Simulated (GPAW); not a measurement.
# Screening of a field by 1T-TaSe2 monolayer, part 2 of 2

How does 1T-TaSe2 monolayer screen a perpendicular field?

GPAW 26.7.0; GPAW, PAW setups; layer in a repeated cell with vacuum, relaxation of atoms and in-plane cell (the session's first sound run).

So far. Step 8 (In a field): The dipole is now 0.0322 e Å, against -4.6e-4 in the run without a field.

## Step 9: Field on

Level of this step: GPAW, PAW setups; slab in vacuum (GPAW).

run.py reads:

```python
import json
import numpy as np
from ase import Atoms
from gpaw import GPAW, PW
from gpaw.external import ConstantElectricField

slab = Atoms(
    ['Se', 'Ta', 'Se'],
    positions=[
        [1.75202, 1.01153, 8.00000],
        [0.00000, -0.00000, 9.65242],
        [-0.00000, 2.02306, 11.30485]],
    cell=[[3.50404, -0.0, 0.0], [-1.75202, 3.03459, 0.0], [0.0, 0.0, 19.3049]],
    pbc=[True, True, False])

slab.calc = GPAW(mode=PW(400), xc='PBE', kpts={'size': (9, 9, 1), 'gamma': True},
                 occupations={'name': 'fermi-dirac', 'width': 0.05}, nbands='160%',
                 convergence={'density': 1e-05}, maxiter=200,
                 poissonsolver={'dipolelayer': 'xy'},
                 external=ConstantElectricField(0.2, [0, 0, 1]),
                 symmetry={'tolerance': 1e-3}, txt='slab.txt')
result = {}
energy = slab.get_potential_energy()
fermi = slab.calc.get_fermi_level()
v = slab.calc.get_electrostatic_potential().mean((0, 1)) - fermi
n = slab.calc.get_pseudo_density().mean((0, 1))
L = slab.cell[2, 2]
z = np.arange(len(v)) * L / len(v)
low, high = slab.positions[:, 2].min(), slab.positions[:, 2].max()
below, above = np.interp([low - 5.8, high + 5.8], z, v)
slopes = [np.interp(x, z, np.gradient(v, z)) for x in (low - 5.8, high + 5.8)]
eps = np.array([[slab.calc.get_eigenvalues(k, s) for k in range(len(slab.calc.get_ibz_k_points()))]
                for s in range(slab.calc.get_number_of_spins())]) - fermi
top, bottom = eps[eps < 0].max(), eps[eps > 0].min()
dipole = slab.get_dipole_moment()[2]
print(f'energy {energy:.4f} eV, Fermi level {fermi:.4f} eV, dipole {dipole:.5f} e A')
print(f'potential 5.8 A off the faces, from the Fermi level: lower {below:.4f} eV, upper {above:.4f} eV')
print(f'slope of the potential there: lower {slopes[0]:.5f}, upper {slopes[1]:.5f} eV/A')
print(f'nearest levels on the mesh: {top:.4f} and {bottom:.4f} eV')
print('magnetic moment', round(slab.get_magnetic_moment(), 3))
result.update(energy=energy, fermi=fermi, dipole=dipole, below=below, above=above, slopes=slopes, edges=[top, bottom],
              z=z.tolist(), v=v.tolist(), n=n.tolist(), positions=slab.positions.tolist(),
              forces=slab.get_forces(apply_constraint=False).tolist(), moments=slab.get_magnetic_moments().tolist())
json.dump(result, open('result.json', 'w'))
```

The run is started by

```bash
$ OMP_NUM_THREADS=1 OPENBLAS_NUM_THREADS=1 python run.py
```

Output:

```text
energy -19.2001 eV, Fermi level -0.6797 eV, dipole 0.06431 e A
potential 5.8 A off the faces, from the Fermi level: lower 5.2825 eV, upper 4.1881 eV
slope of the potential there: lower -0.00002, upper 0.00001 eV/A
nearest levels on the mesh: -0.0917 and 0.0260 eV
magnetic moment 0.0
```

Elapsed: 79 s, on 1 thread of Arm Neoverse V2, shared host; peak memory 0.25 GiB.

The dipole is now 0.0643 e Å, against -4.6e-4 in the run without a field.

## Step 10: Field on

run.py: that of step 9 with these lines changed.

```diff
@@ -19,3 +19,3 @@
                  poissonsolver={'dipolelayer': 'xy'},
-                 external=ConstantElectricField(0.2, [0, 0, 1]),
+                 external=ConstantElectricField(0.3, [0, 0, 1]),
                  symmetry={'tolerance': 1e-3}, txt='slab.txt')
```

Output:

```text
energy -19.2081 eV, Fermi level -0.6819 eV, dipole 0.09650 e A
potential 5.8 A off the faces, from the Fermi level: lower 5.5598 eV, upper 3.9176 eV
slope of the potential there: lower -0.00003, upper 0.00001 eV/A
nearest levels on the mesh: -0.0917 and 0.0260 eV
magnetic moment 0.0
```

It took 78 s on 1 thread; peak memory 0.25 GiB.

The dipole is now 0.0965 e Å, against -4.6e-4 in the run without a field.

## Step 11: The series

The members are put on one axis.

This step: induced dipole against applied field (GPAW 26.7.0).

Dipole along the normal against field:

| field (V/Å) | dipole along the normal (e·Å) |
| --- | --- |
| -0.200 | -0.0643 |
| -0.100 | -0.0322 |
| -0.050 | -0.0161 |
| 0.000 | -4.6e-4 |
| 0.050 | 0.0161 |
| 0.100 | 0.0322 |
| 0.200 | 0.0643 |
| 0.300 | 0.0965 |

## Step 12: A changed run

One more run, with changed settings.

This step: GPAW, PAW setups; slab in vacuum (GPAW 26.7.0).

run.py: that of step 10 with these lines changed.

```diff
@@ -4,3 +4,2 @@
 from gpaw import GPAW, PW
-from gpaw.external import ConstantElectricField
 
@@ -15,7 +14,6 @@
 
-slab.calc = GPAW(mode=PW(400), xc='PBE', kpts={'size': (9, 9, 1), 'gamma': True},
+slab.calc = GPAW(mode=PW(140), xc='PBE', kpts={'size': (9, 9, 1), 'gamma': True},
                  occupations={'name': 'fermi-dirac', 'width': 0.05}, nbands='160%',
-                 convergence={'density': 1e-05}, maxiter=200,
+                 convergence={'density': 1e-05}, maxiter=75,
                  poissonsolver={'dipolelayer': 'xy'},
-                 external=ConstantElectricField(0.3, [0, 0, 1]),
                  symmetry={'tolerance': 1e-3}, txt='slab.txt')
```

Output:

```text
energy -17.6986 eV, Fermi level -0.6758 eV, dipole -0.00046 e A
potential 5.8 A off the faces, from the Fermi level: lower 4.7504 eV, upper 4.7604 eV
slope of the potential there: lower -0.00064, upper 0.00064 eV/A
nearest levels on the mesh: -0.1228 and 0.0267 eV
magnetic moment 0.0
```

Elapsed: 3.9 s, on 1 thread; peak memory 0.13 GiB.

The run finished. A setting was moved off its sound value on purpose, so it serves as a test and not as the result.

The fault put into the input: a cutoff far too low (ecut = 140).

The two runs compared:

| quantity | this run | sound run | difference |
| --- | --- | --- | --- |
| upper work function (eV) | 4.7604 | 4.7376 | 0.0228 |
| lower work function (eV) | 4.7504 | 4.7276 | 0.0228 |

## Step 13: Summary of results

```yaml
work_function_upper_and_lower_face: 4.738 and 4.728 eV
dipole_along_the_normal: -4.6e-4 e Å
induced_dipole_per_field: 0.322 e Å per V/Å
out_of_plane_polarisability_per_area_alpha_eps_0_a: 5.47 Å
```

The field induces 0.322 e Å per V/Å, a polarisable thickness α/(ε0 A) of 5.47 Å beside 3.30 Å between the outermost nuclei. A perfect conductor would give the distance between its two image planes; a dielectric of thickness t gives t(1 - 1/ε). The induced dipole is linear in the field over this range. The small printed dipole stands for a step of 7.8 meV from the lower to the upper face, and the probes find 9.9 meV; values this small are near the numerical noise of both. The cell holds an odd number of electrons, so without spin polarisation it must come out metallic and without a moment, whatever its true state. The layer's cell and atoms come from the relaxation; spin-orbit coupling and temperature are left out.

[Logs are printed without paths, hosts, clocks, repeated set-up lines and the standing remarks that a program may print on its own settings, such as how far it seeks lower states.]

[Hosts, paths, dates, database ids (printed as entryN), source tags and the programs' standing remarks are cut or masked in the printed files.]
